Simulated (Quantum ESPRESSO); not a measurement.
# KNa: heat capacity C_V against temperature, fitted and tested on a withheld row

The structure was built from a prototype and need not be the compound's stable phase.

System: KNa, 1 K and 1 Na in the cell, space group Pm-3m. Cell as run: a = 4.564, b = 4.564, c = 4.564 Å, angles 90.0, 90.0, 90.0°, 2 atoms. From the study “KNa (Pm-3m): phonons by linear response”.

Method: DFT LDA, scalar-relativistic, plane waves, PseudoDojo norm-conserving pseudopotentials (Quantum ESPRESSO 7.5). Settings shared by all rows: cutoff 88 Ry, 8×8×8 k-mesh, Methfessel-Paxton occupations, smearing width 0.02 Ry, 2×2×2 q-mesh, acoustic sum rule “crystal”, DOS mesh 10×10×10. These are harmonic frequencies at zero temperature: anharmonic shifts and linewidths and thermal expansion are left out.

Harmonic thermodynamic functions per atom, summed over the density of states scaled to three modes an atom; melting is ignored.

Computed values, one withheld:

| temperature (K) | heat capacity C_V (J/mol-atom/K) |
| --- | --- |
| 0 | 0.00 |
| 50 | 17.62 |
| 100 | 22.69 |
| 200 | 24.35 |
| 300 | ? |
| 400 | 24.79 |
| 500 | 24.85 |
| 600 | 24.88 |
| 700 | 24.89 |
| 800 | 24.90 |
| 900 | 24.91 |
| 1000 | 24.92 |

Choose a law, fit it, and give the withheld heat capacity C_V (temperature = 300 K).

**Law.** At high temperature the harmonic heat capacity approaches 3R as C_V = 3R (1 − Θ²/20T² + b/T⁴), a parabola in 1/T², with Θ the second-moment Debye temperature. Only rows above 0.85 × 3R are used. In symbols, C_V = c0 + c1 w + c2 w², w = 10⁴/T², with heat capacity C_V in J/mol-atom/K.

**Fit.** Least squares on 9 rows gives c0 = 24.9417, c1 = -2.404 and c2 = 0.15224.

| temperature (K) | w | computed | fit | computed − fit |
| --- | --- | --- | --- | --- |
| 100 | 1 | 22.69 | 22.690 | 0.000 |
| 200 | 0.25 | 24.35 | 24.350 | 0.000 |
| 400 | 0.0625 | 24.79 | 24.792 | -0.002 |
| 500 | 0.04 | 24.85 | 24.846 | 0.004 |
| 600 | 0.027778 | 24.88 | 24.875 | 0.005 |
| 700 | 0.020408 | 24.89 | 24.893 | -0.003 |
| 800 | 0.015625 | 24.90 | 24.904 | -0.004 |
| 900 | 0.012346 | 24.91 | 24.912 | -0.002 |
| 1000 | 0.01 | 24.92 | 24.918 | 0.002 |

The intercept, 24.94, stands against 3R = 24.94 J/(mol K). From the linear term, Θ = √(−20 × 10⁴ c1 / c0) = 139 K.

**Prediction.** At temperature = 300 K, w = 0.11111, so the law predicts 24.676 J/mol-atom/K. The computed value is 24.68 J/mol-atom/K, within one unit of its last digit of the prediction. The row lies between fitted rows, so this is an interpolation. The miss is of the size of the rounding of the printed values.

Measured cost of this study's runs, whether or not they are used above (LDA, KNa, 2 atoms, k-mesh 8×8×8, cutoff 88 Ry), on shared hosts:

| program | run | q-mesh | hardware | wall time |
| --- | --- | --- | --- | --- |
| Quantum ESPRESSO's pw.x | SCF | – | 4 MPI ranks of Arm Neoverse V2 | 16 s |
| Quantum ESPRESSO's ph.x | phonons by linear response | 2×2×2 | 4 MPI ranks of Arm Neoverse V2 | 23 min |
| Quantum ESPRESSO's matdyn.x | phonon density of states | 2×2×2 | 1 thread of Arm Neoverse V2 | 1.2 s |

Each time is that of one step. Some steps read the files of earlier runs, which need not all be listed here.

[Hosts, paths, dates, database ids (printed as entryN), source tags and the programs' standing remarks are cut or masked in the printed files.]
